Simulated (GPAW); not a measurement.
# Screening of a field by a 8-layer slab of Au(100)

How does a 8-layer slab of Au(100) screen a perpendicular field?

Method: GPAW, PAW setups; slab in vacuum, relaxation, in the first sound run; inputs show where later runs differ, in GPAW 26.7.0.

## (1) Starting point

The cell holds 8 atoms: 8 Au. Cell: a = 2.885 Å, b = 2.885 Å, c = 30.280 Å, α = 90.0°, β = 90.0°, γ = 90.0°. Vacuum lies along c.

Coordinates:

```
Au
1.0
     2.88500    0.00000    0.00000
     0.00000    2.88500    0.00000
     0.00000    0.00000   30.28000
Au
8
Cartesian
  1.4425 1.4425 8.0000
  0.0000 0.0000 10.0400
  1.4425 1.4425 12.0800
  0.0000 0.0000 14.1200
  1.4425 1.4425 16.1600
  0.0000 0.0000 18.2000
  1.4425 1.4425 20.2400
  0.0000 0.0000 22.2800
```

## (2) Relaxation

Forces are removed first; all later runs use this geometry. The lowest 4 atoms are held at bulk positions and keep their forces.

The input, run.py:

```python
import json
import numpy as np
from ase import Atoms
from ase.constraints import FixAtoms
from ase.optimize import BFGS
from gpaw import GPAW, PW

slab = Atoms(
    ['Au', 'Au', 'Au', 'Au', 'Au', 'Au', 'Au', 'Au'],
    positions=[
        [1.44250, 1.44250, 8.00000],
        [0.00000, 0.00000, 10.04000],
        [1.44250, 1.44250, 12.08000],
        [0.00000, 0.00000, 14.12000],
        [1.44250, 1.44250, 16.16000],
        [0.00000, 0.00000, 18.20000],
        [1.44250, 1.44250, 20.24000],
        [0.00000, 0.00000, 22.28000]],
    cell=[[2.885, 0.0, 0.0], [0.0, 2.885, 0.0], [0.0, 0.0, 30.28]],
    pbc=[True, True, False])

slab.calc = GPAW(mode=PW(400), xc='PBE', kpts={'size': (11, 11, 1), 'gamma': True},
                 occupations={'name': 'fermi-dirac', 'width': 0.1}, nbands='160%',
                 convergence={'density': 1e-05}, maxiter=200,
                 poissonsolver={'dipolelayer': 'xy'},
                 symmetry={'tolerance': 1e-3, 'extra_ids': [1, 1, 1, 1, 0, 0, 0, 0]}, txt='slab.txt')
result = {}
slab.set_constraint(FixAtoms([0, 1, 2, 3]))
path = []
opt = BFGS(slab, maxstep=0.2)
opt.attach(lambda: path.append((slab.get_potential_energy(), slab.positions.tolist(), slab.get_forces().tolist())))
result['relaxed'] = bool(opt.run(fmax=0.03, steps=40))
result['path'] = path
energy = slab.get_potential_energy()
fermi = slab.calc.get_fermi_level()
v = slab.calc.get_electrostatic_potential().mean((0, 1)) - fermi
n = slab.calc.get_pseudo_density().mean((0, 1))
L = slab.cell[2, 2]
z = np.arange(len(v)) * L / len(v)
low, high = slab.positions[:, 2].min(), slab.positions[:, 2].max()
below, above = np.interp([low - 5.8, high + 5.8], z, v)
slopes = [np.interp(x, z, np.gradient(v, z)) for x in (low - 5.8, high + 5.8)]
eps = np.array([[slab.calc.get_eigenvalues(k, s) for k in range(len(slab.calc.get_ibz_k_points()))]
                for s in range(slab.calc.get_number_of_spins())]) - fermi
top, bottom = eps[eps < 0].max(), eps[eps > 0].min()
dipole = slab.get_dipole_moment()[2]
print(f'energy {energy:.4f} eV, Fermi level {fermi:.4f} eV, dipole {dipole:.5f} e A')
print(f'potential 5.8 A off the faces, from the Fermi level: lower {below:.4f} eV, upper {above:.4f} eV')
print(f'slope of the potential there: lower {slopes[0]:.5f}, upper {slopes[1]:.5f} eV/A')
print(f'nearest levels on the mesh: {top:.4f} and {bottom:.4f} eV')
print('magnetic moment', round(slab.get_magnetic_moment(), 3))
result.update(energy=energy, fermi=fermi, dipole=dipole, below=below, above=above, slopes=slopes, edges=[top, bottom],
              z=z.tolist(), v=v.tolist(), n=n.tolist(), positions=slab.positions.tolist(),
              forces=slab.get_forces(apply_constraint=False).tolist(), moments=slab.get_magnetic_moments().tolist())
json.dump(result, open('result.json', 'w'))
```

The run is started by

```
$ OMP_NUM_THREADS=1 OPENBLAS_NUM_THREADS=1 python run.py
```

What it wrote:

```text
Step          Energy          fmax
BFGS:    0      -23.983758        0.450882
BFGS:    1      -23.986909        0.429977
BFGS:    2      -24.037794        0.356977
BFGS:    3      -24.042611        0.353290
BFGS:    4      -24.053993        0.323311
BFGS:    5      -24.066465        0.324945
BFGS:    6      -24.086799        0.276601
BFGS:    7      -24.098945        0.254175
BFGS:    8      -24.103284        0.227500
BFGS:    9      -24.106301        0.216858
BFGS:   10      -24.110243        0.123338
BFGS:   11      -24.112567        0.063426
BFGS:   12      -24.113559        0.033991
BFGS:   13      -24.113654        0.023570
energy -24.0804 eV, Fermi level 2.9632 eV, dipole -0.00287 e A
potential 5.8 A off the faces, from the Fermi level: lower 5.0919 eV, upper 5.1434 eV
slope of the potential there: lower -0.00002, upper 0.00001 eV/A
nearest levels on the mesh: -0.0454 and 0.0651 eV
magnetic moment 0.0
```

Elapsed: 41 min, on 1 thread of Arm Neoverse V2, shared host; peak memory 0.32 GiB.

The steps of the relaxation:

| step | energy less that of the first step (eV) | largest force (eV/Å) |
| --- | --- | --- |
| 1 | 0.0000 | 0.4509 |
| 2 | -0.0031 | 0.4300 |
| 3 | -0.0534 | 0.3570 |
| 4 | -0.0581 | 0.3533 |
| 5 | -0.0693 | 0.3233 |
| 6 | -0.0816 | 0.3249 |
| 7 | -0.1019 | 0.2766 |
| 8 | -0.1140 | 0.2542 |
| 9 | -0.1184 | 0.2275 |
| 10 | -0.1215 | 0.2169 |
| 11 | -0.1255 | 0.1233 |
| 12 | -0.1278 | 0.0634 |
| 13 | -0.1287 | 0.0340 |
| 14 | -0.1288 | 0.0236 |

The atoms that moved most (Å):

| atom | dx | dy | dz | length |
| --- | --- | --- | --- | --- |
| Au8 | 0.000 | 0.000 | 0.482 | 0.482 |
| Au7 | 0.000 | 0.000 | 0.381 | 0.381 |
| Au6 | 0.000 | 0.000 | 0.263 | 0.263 |
| Au5 | 0.000 | 0.000 | 0.133 | 0.133 |

Final coordinates:

```
Au
1.0
     2.88500    0.00000    0.00000
     0.00000    2.88500    0.00000
     0.00000    0.00000   30.28000
Au
8
Direct
  0.50000 0.50000 0.26420
  0.00000 0.00000 0.33157
  0.50000 0.50000 0.39894
  0.00000 0.00000 0.46631
  0.50000 0.50000 0.53806
  0.00000 0.00000 0.60976
  0.50000 0.50000 0.68103
  0.00000 0.00000 0.75172
```

Numbers from this step:

| Property | Result |
| --- | --- |
| dipole along the normal | -0.002870 e·Å |
| levels nearest the Fermi level on the mesh | -0.04540, 0.06509 eV from the Fermi level |
| upper work function | 5.143 eV |
| lower work function | 5.092 eV |

The electrostatic potential energy of an electron (without an applied field's), less the Fermi level, planar mean oscillates, so the rows of the table below give means over windows of 2.16 Å about each position, cut where the curve ends. Its maxima inside the range that stand out by 2 % of the span (Å: eV): 9.0: -1.45, 11.0: -1.65, 13.1: -1.62, 15.2: -0.409, 17.4: -0.353, 19.6: -0.430, 21.7: -0.425. Its minima: 8.0: -19.5, 10.1: -19.9, 12.1: -19.9, 14.2: -19.8, 16.3: -19.7, 18.5: -19.7, 20.7: -19.7, 22.7: -19.2.

Table of electrostatic potential energy of an electron (without an applied field's), less the Fermi level, planar mean by z; means over each step:

| z (Å) | electrostatic potential energy of an electron (without an applied field's), less the Fermi level, planar mean (eV) |
| --- | --- |
| 1.08 | 5.09 |
| 3.24 | 5.09 |
| 5.40 | 4.96 |
| 7.56 | -7.39 |
| 9.72 | -9.62 |
| 11.88 | -9.62 |
| 14.04 | -9.38 |
| 16.20 | -9.05 |
| 18.36 | -9.03 |
| 20.52 | -9.03 |
| 22.68 | -8.50 |
| 24.84 | 4.56 |
| 27.00 | 5.14 |
| 29.16 | 5.14 |

The pseudo valence density, planar mean oscillates, so the rows of the table below give means over windows of 2.16 Å about each position, cut where the curve ends. Its maxima inside the range that stand out by 2 % of the span (Å: e/Å³): 8.0: 1.11, 9.9: 1.09, 12.1: 1.12, 14.1: 1.10, 16.2: 1.10, 18.4: 1.09, 20.5: 1.09, 22.7: 1.10. Its minima: 9.1: 0.338, 11.0: 0.337, 13.2: 0.344, 15.1: 0.283, 17.3: 0.284, 19.5: 0.290, 21.6: 0.293.

The pseudo valence density, planar mean by z; means over each step:

z (Å), pseudo valence density, planar mean (e/Å³) and a bar:
```
     3.24       0.00 
     5.40       0.01 
     7.56       0.54 #########################
     9.72       0.64 ##############################
    11.88       0.63 ##############################
    14.04       0.62 #############################
    16.20       0.61 #############################
    18.36       0.61 #############################
    20.52       0.61 #############################
    22.68       0.60 ############################
    24.84       0.03 #
    27.00       0.00
```

The relaxation lowered the energy of the cell by 0.129 eV (energies extrapolated to zero smearing; the optimiser's log prints free energies). The largest force left on a free atom is 0.024 eV/Å.

## (3) Plane waves, PBE

With the geometry fixed, the planar mean of the potential gives the vacuum level on each side.

This step: GPAW, PAW setups; slab in vacuum (GPAW 26.7.0).

run.py, as its differences from that of step 2:

```diff
@@ -3,4 +3,2 @@
 from ase import Atoms
-from ase.constraints import FixAtoms
-from ase.optimize import BFGS
 from gpaw import GPAW, PW
@@ -14,6 +12,6 @@
         [0.00000, 0.00000, 14.12000],
-        [1.44250, 1.44250, 16.16000],
-        [0.00000, 0.00000, 18.20000],
-        [1.44250, 1.44250, 20.24000],
-        [0.00000, 0.00000, 22.28000]],
+        [1.44250, 1.44250, 16.29255],
+        [0.00000, -0.00000, 18.46348],
+        [1.44250, 1.44250, 20.62148],
+        [0.00000, 0.00000, 22.76199]],
     cell=[[2.885, 0.0, 0.0], [0.0, 2.885, 0.0], [0.0, 0.0, 30.28]],
@@ -25,10 +23,4 @@
                  poissonsolver={'dipolelayer': 'xy'},
-                 symmetry={'tolerance': 1e-3, 'extra_ids': [1, 1, 1, 1, 0, 0, 0, 0]}, txt='slab.txt')
+                 symmetry={'tolerance': 1e-3}, txt='slab.txt')
 result = {}
-slab.set_constraint(FixAtoms([0, 1, 2, 3]))
-path = []
-opt = BFGS(slab, maxstep=0.2)
-opt.attach(lambda: path.append((slab.get_potential_energy(), slab.positions.tolist(), slab.get_forces().tolist())))
-result['relaxed'] = bool(opt.run(fmax=0.03, steps=40))
-result['path'] = path
 energy = slab.get_potential_energy()
```

What it wrote:

```text
energy -24.0804 eV, Fermi level 2.9631 eV, dipole -0.00303 e A
potential 5.8 A off the faces, from the Fermi level: lower 5.0924 eV, upper 5.1434 eV
slope of the potential there: lower -0.00002, upper 0.00000 eV/A
nearest levels on the mesh: -0.0454 and 0.0651 eV
magnetic moment 0.0
```

Wall time 6.3 min (1 thread); peak memory 0.31 GiB.

Numbers from this step:

```
dipole along the normal : -0.003030 e·Å
```

The electrostatic potential energy of an electron (without an applied field's), less the Fermi level, planar mean oscillates, so the rows of the table below give means over windows of 2.16 Å about each position, cut where the curve ends. Its maxima inside the range that stand out by 2 % of the span (Å: eV): 9.0: -1.45, 11.0: -1.65, 13.1: -1.62, 15.2: -0.409, 17.4: -0.353, 19.6: -0.431, 21.7: -0.425. Its minima: 8.0: -19.5, 10.1: -19.9, 12.1: -19.9, 14.2: -19.8, 16.3: -19.7, 18.5: -19.7, 20.7: -19.7, 22.7: -19.2.

Electrostatic potential energy of an electron (without an applied field's), less the Fermi level, planar mean against z; means over each step:

(Unchanged from step 2.)

The pseudo valence density, planar mean oscillates, so the rows of the table below give means over windows of 2.16 Å about each position, cut where the curve ends. Its maxima inside the range that stand out by 2 % of the span (Å: e/Å³): 8.0: 1.11, 9.9: 1.09, 12.1: 1.12, 14.1: 1.10, 16.2: 1.10, 18.4: 1.09, 20.5: 1.09, 22.7: 1.10. Its minima: 9.1: 0.338, 11.0: 0.337, 13.2: 0.344, 15.1: 0.283, 17.3: 0.284, 19.5: 0.290, 21.6: 0.293.

Pseudo valence density, planar mean against z; means over each step:

| z (Å) | pseudo valence density, planar mean (e/Å³) |
| --- | --- |
| 3.24 | 1.5e-5 |
| 5.40 | 0.00597 |
| 7.56 | 0.539 |
| 9.72 | 0.635 |
| 11.88 | 0.633 |
| 14.04 | 0.623 |
| 16.20 | 0.610 |
| 18.36 | 0.611 |
| 20.52 | 0.612 |
| 22.68 | 0.597 |
| 24.84 | 0.0284 |
| 27.00 | 6.1e-5 |

Force by atom:

| atom | x (eV/Å) | y (eV/Å) | z (eV/Å) | size |
| --- | --- | --- | --- | --- |
| Au1 | 0.000 | 0.000 | -0.453 | 0.453 |
| Au2 | 0.000 | 0.000 | -0.141 | 0.141 |
| Au3 | 0.000 | 0.000 | 0.010 | 0.010 |
| Au4 | 0.000 | 0.000 | 0.576 | 0.576 |
| Au5 | 0.000 | 0.000 | 0.021 | 0.021 |
| Au6 | 0.000 | 0.000 | -0.024 | 0.024 |
| Au7 | 0.000 | 0.000 | 0.013 | 0.013 |
| Au8 | 0.000 | 0.000 | -0.003 | 0.003 |

The potential is flat to 1.9e-5 eV/Å where it is read, so the vacuum is wide enough.

## (4) In a field

A uniform field along the normal polarises the slab; the atoms stay fixed, so this is the electronic response alone.

run.py, as its differences from that of step 3:

```diff
@@ -4,2 +4,3 @@
 from gpaw import GPAW, PW
+from gpaw.external import ConstantElectricField
 
@@ -23,2 +24,3 @@
                  poissonsolver={'dipolelayer': 'xy'},
+                 external=ConstantElectricField(-0.2, [0, 0, 1]),
                  symmetry={'tolerance': 1e-3}, txt='slab.txt')
```

What it wrote:

```text
energy -24.0971 eV, Fermi level 2.9419 eV, dipole -0.16463 e A
potential 5.8 A off the faces, from the Fermi level: lower 3.3792 eV, upper 6.9584 eV
slope of the potential there: lower 0.00002, upper 0.00001 eV/A
nearest levels on the mesh: -0.0458 and 0.0652 eV
magnetic moment 0.0
```

The job ended after 28 min (1 thread; peak memory 0.62 GiB).

This step gave:

* dipole along the normal: -0.1646 e·Å
* levels nearest the Fermi level on the mesh: -0.04575, 0.06516 eV from the Fermi level
* potential below the slab, the applied field's own ramp left out: 3.379 eV from the Fermi level
* potential above the slab, the applied field's own ramp left out: 6.958 eV from the Fermi level

The electrostatic potential energy of an electron (without an applied field's), less the Fermi level, planar mean oscillates, so the rows of the table below give means over windows of 2.16 Å about each position, cut where the curve ends. Its maxima inside the range that stand out by 2 % of the span (Å: eV): 9.0: -2.68, 11.0: -2.47, 13.1: -2.03, 15.2: -0.387, 17.4: 0.100, 19.6: 0.455, 21.7: 0.887, 29.2: 6.96. Its minima: 8.0: -20.9, 10.1: -20.9, 12.1: -20.5, 14.2: -20.0, 16.3: -19.4, 18.5: -19.0, 20.7: -18.6, 22.7: -17.7.

The electrostatic potential energy of an electron (without an applied field's), less the Fermi level, planar mean by z; means over each step:

z (Å), electrostatic potential energy of an electron (without an applied field's), less the Fermi level, planar mean (eV) and a bar from the least value:
```
     1.08        3.5 ########################
     3.24        3.4 ########################
     5.40        3.3 ########################
     7.56       -8.9 ###
     9.72      -10.7 
    11.88      -10.3 #
    14.04       -9.6 ##
    16.20       -8.8 ###
    18.36       -8.4 ####
    20.52       -8.0 #####
    22.68       -7.0 ######
    24.84        6.4 #############################
    27.00        7.0 ##############################
    29.16        6.9 ##############################
```

Force by atom:

| atom | x (eV/Å) | y (eV/Å) | z (eV/Å) | size |
| --- | --- | --- | --- | --- |
| Au1 | 0.000 | 0.000 | -0.449 | 0.449 |
| Au2 | 0.000 | 0.000 | -0.145 | 0.145 |
| Au3 | 0.000 | 0.000 | 0.010 | 0.010 |
| Au4 | 0.000 | 0.000 | 0.576 | 0.576 |
| Au5 | 0.000 | 0.000 | 0.020 | 0.020 |
| Au6 | 0.000 | 0.000 | -0.024 | 0.024 |
| Au7 | 0.000 | 0.000 | 0.008 | 0.008 |
| Au8 | 0.000 | 0.000 | 0.003 | 0.003 |

The dipole is now -0.165 e Å, against -0.0030 in the run without a field.

## (5) In a field

run.py, as its differences from that of step 4:

```diff
@@ -24,3 +24,3 @@
                  poissonsolver={'dipolelayer': 'xy'},
-                 external=ConstantElectricField(-0.2, [0, 0, 1]),
+                 external=ConstantElectricField(-0.1, [0, 0, 1]),
                  symmetry={'tolerance': 1e-3}, txt='slab.txt')
```

What it wrote:

```text
energy -24.0847 eV, Fermi level 2.9529 eV, dipole -0.08351 e A
potential 5.8 A off the faces, from the Fermi level: lower 4.2346 eV, upper 6.0502 eV
slope of the potential there: lower 0.00000, upper 0.00000 eV/A
nearest levels on the mesh: -0.0456 and 0.0651 eV
magnetic moment 0.0
```

The job ended after 24 min (1 thread; peak memory 0.62 GiB).

This step gave:

```yaml
dipole_along_the_normal: -0.08351 e·Å
levels_nearest_the_fermi_level_on_the_mesh: -0.04560, 0.06514 eV from the Fermi level
potential_below_the_slab_the_applied_field_s_own_ramp_left_out: 4.235 eV from the Fermi level
potential_above_the_slab_the_applied_field_s_own_ramp_left_out: 6.050 eV from the Fermi level
```

The electrostatic potential energy of an electron (without an applied field's), less the Fermi level, planar mean oscillates, so the rows of the table below give means over windows of 2.16 Å about each position, cut where the curve ends. Its maxima inside the range that stand out by 2 % of the span (Å: eV): 9.0: -2.06, 11.0: -2.06, 13.1: -1.83, 15.2: -0.398, 17.4: -0.126, 19.6: 0.0123, 21.7: 0.231, 29.1: 6.05. Its minima: 8.0: -20.2, 10.1: -20.4, 12.1: -20.2, 14.2: -19.9, 16.3: -19.6, 18.5: -19.4, 20.7: -19.1, 22.7: -18.4.

Electrostatic potential energy of an electron (without an applied field's), less the Fermi level, planar mean against z; means over each step:

z (Å), electrostatic potential energy of an electron (without an applied field's), less the Fermi level, planar mean (eV) and a bar from the least value:
```
     1.08        4.3 ###########################
     3.24        4.2 ###########################
     5.40        4.1 ##########################
     7.56       -8.1 ####
     9.72      -10.2 
    11.88       -9.9 
    14.04       -9.5 #
    16.20       -8.9 ##
    18.36       -8.7 ###
    20.52       -8.5 ###
    22.68       -7.8 ####
    24.84        5.5 #############################
    27.00        6.0 ##############################
    29.16        6.0 ##############################
```

Force by atom:

| atom | x (eV/Å) | y (eV/Å) | z (eV/Å) | size |
| --- | --- | --- | --- | --- |
| Au1 | 0.000 | 0.000 | -0.451 | 0.451 |
| Au2 | 0.000 | 0.000 | -0.143 | 0.143 |
| Au3 | 0.000 | 0.000 | 0.011 | 0.011 |
| Au4 | 0.000 | 0.000 | 0.577 | 0.577 |
| Au5 | 0.000 | 0.000 | 0.021 | 0.021 |
| Au6 | 0.000 | 0.000 | -0.023 | 0.023 |
| Au7 | 0.000 | 0.000 | 0.010 | 0.010 |
| Au8 | 0.000 | 0.000 | 0.000 | 0.000 |

The dipole is now -0.0835 e Å, against -0.0030 in the run without a field.

## (6) Field on

run.py, as its differences from that of step 5:

```diff
@@ -24,3 +24,3 @@
                  poissonsolver={'dipolelayer': 'xy'},
-                 external=ConstantElectricField(-0.1, [0, 0, 1]),
+                 external=ConstantElectricField(-0.05, [0, 0, 1]),
                  symmetry={'tolerance': 1e-3}, txt='slab.txt')
```

What it wrote:

```text
energy -24.0815 eV, Fermi level 2.9581 eV, dipole -0.04293 e A
potential 5.8 A off the faces, from the Fermi level: lower 4.6631 eV, upper 5.5964 eV
slope of the potential there: lower 0.00003, upper -0.00002 eV/A
nearest levels on the mesh: -0.0455 and 0.0651 eV
magnetic moment 0.0
```

The job ended after 39 min (1 thread; peak memory 0.63 GiB).

## (7) Field on

run.py, as its differences from that of step 6:

```diff
@@ -24,3 +24,3 @@
                  poissonsolver={'dipolelayer': 'xy'},
-                 external=ConstantElectricField(-0.05, [0, 0, 1]),
+                 external=ConstantElectricField(0.05, [0, 0, 1]),
                  symmetry={'tolerance': 1e-3}, txt='slab.txt')
```

What it wrote:

```text
energy -24.0813 eV, Fermi level 2.9680 eV, dipole 0.03824 e A
potential 5.8 A off the faces, from the Fermi level: lower 5.5217 eV, upper 4.6905 eV
slope of the potential there: lower -0.00001, upper -0.00000 eV/A
nearest levels on the mesh: -0.0453 and 0.0651 eV
magnetic moment 0.0
```

Run time: 29 min. Hardware: 1 thread; peak memory 0.63 GiB.

The electrostatic potential energy of an electron (without an applied field's), less the Fermi level, planar mean oscillates, so the rows of the table below give means over windows of 2.16 Å about each position, cut where the curve ends. Its maxima inside the range that stand out by 2 % of the span (Å: eV): 9.0: -1.14, 11.0: -1.44, 13.1: -1.52, 15.2: -0.414, 17.4: -0.467, 19.6: -0.652, 21.7: -0.753. Its minima: 8.0: -19.1, 10.1: -19.7, 12.1: -19.8, 14.2: -19.7, 16.3: -19.7, 18.5: -19.9, 20.7: -19.9, 22.7: -19.6.

Electrostatic potential energy of an electron (without an applied field's), less the Fermi level, planar mean against z; means over each step:

| z (Å) | electrostatic potential energy of an electron (without an applied field's), less the Fermi level, planar mean (eV) |
| --- | --- |
| 1.08 | 5.49 |
| 3.24 | 5.52 |
| 5.40 | 5.39 |
| 7.56 | -7.02 |
| 9.72 | -9.35 |
| 11.88 | -9.46 |
| 14.04 | -9.32 |
| 16.20 | -9.10 |
| 18.36 | -9.19 |
| 20.52 | -9.30 |
| 22.68 | -8.88 |
| 24.84 | 4.12 |
| 27.00 | 4.69 |
| 29.16 | 4.71 |

## (8) Field on

run.py, as its differences from that of step 7:

```diff
@@ -24,3 +24,3 @@
                  poissonsolver={'dipolelayer': 'xy'},
-                 external=ConstantElectricField(0.05, [0, 0, 1]),
+                 external=ConstantElectricField(0.1, [0, 0, 1]),
                  symmetry={'tolerance': 1e-3}, txt='slab.txt')
```

What it wrote:

```text
energy -24.0842 eV, Fermi level 2.9726 eV, dipole 0.07879 e A
potential 5.8 A off the faces, from the Fermi level: lower 5.9515 eV, upper 4.2387 eV
slope of the potential there: lower -0.00004, upper -0.00000 eV/A
nearest levels on the mesh: -0.0452 and 0.0650 eV
magnetic moment 0.0
```

Elapsed: 20 min, on 1 thread; peak memory 0.63 GiB.

The dipole is now 0.0788 e Å, against -0.0030 in the run without a field.

(Continued in part 2 of 2.)

[Logs are printed without paths, hosts, clocks, repeated set-up lines and the standing remarks that a program may print on its own settings, such as how far it seeks lower states.]

[Hosts, paths, dates, database ids (printed as entryN), source tags and the programs' standing remarks are cut or masked in the printed files.]
